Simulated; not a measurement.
# Calculated records

**Lattice dynamics of Cs3N (model cell, started as anti-ReO3 type)**

Symmetry: Pm-3m, No. 221, cubic system. Conventional cell: a = 6.178 Å, b = 6.178 Å, c = 6.178 Å, α = 90.00°, β = 90.00°, γ = 90.00°. N has 6 Cs at 3.09 Å nearest. Nearest to Cs lie 2 N at 3.09 Å. Farther neighbours and most contacts between anions are not listed.

```
method                                                  : DFT PBE, scalar-relativistic, plane waves, PAW
program                                                 : unnamed code
settings of one run                                     : cutoff 420 eV, 6×6×6 k-mesh, Methfessel-Paxton occupations, smearing width 0.15 eV
cost                                                    : 4 runs, 2.2 min in all on 4 threads of Arm Neoverse N1, shared host (the runs of this entry)
notes                                                   : The structure was built from a prototype and need not be the compound’s stable phase. With no gap, or one that is small against the smearing, the frequencies hang on the k mesh and the smearing, most of all near Kohn anomalies. Spin-orbit coupling is left out, which can matter for the heavy elements here. The starting cell was built on a prototype and not taken from a measurement, so the phase need not exist. These are harmonic frequencies at zero temperature: anharmonic shifts, linewidths and thermal expansion are left out.
space group after relaxation (within 0.01 Å)            : Pm-3m
volume per atom                                         : 58.9 Å³
electronic character                                    : no gap on this mesh
highest optical mode at the zone centre (no LO-TO term) : 85.2 cm⁻¹
lowest optical zone-centre mode                         : 22.2 cm⁻¹
imaginary modes at Γ (the only wavevector solved)       : none
```

The structure is stable against zone-centre distortions, since no mode there is imaginary; other wavevectors were not solved, so zone-boundary instabilities are untested. The optical modes at Γ span 22 to 85 cm⁻¹.

[Logs are printed without paths, hosts, clocks, repeated set-up lines and the standing remarks that a program may print on its own settings, such as how far it seeks lower states.]

[Hosts, paths, dates, database ids (printed as entryN), source tags and the programs' standing remarks are cut or masked in the printed files.]
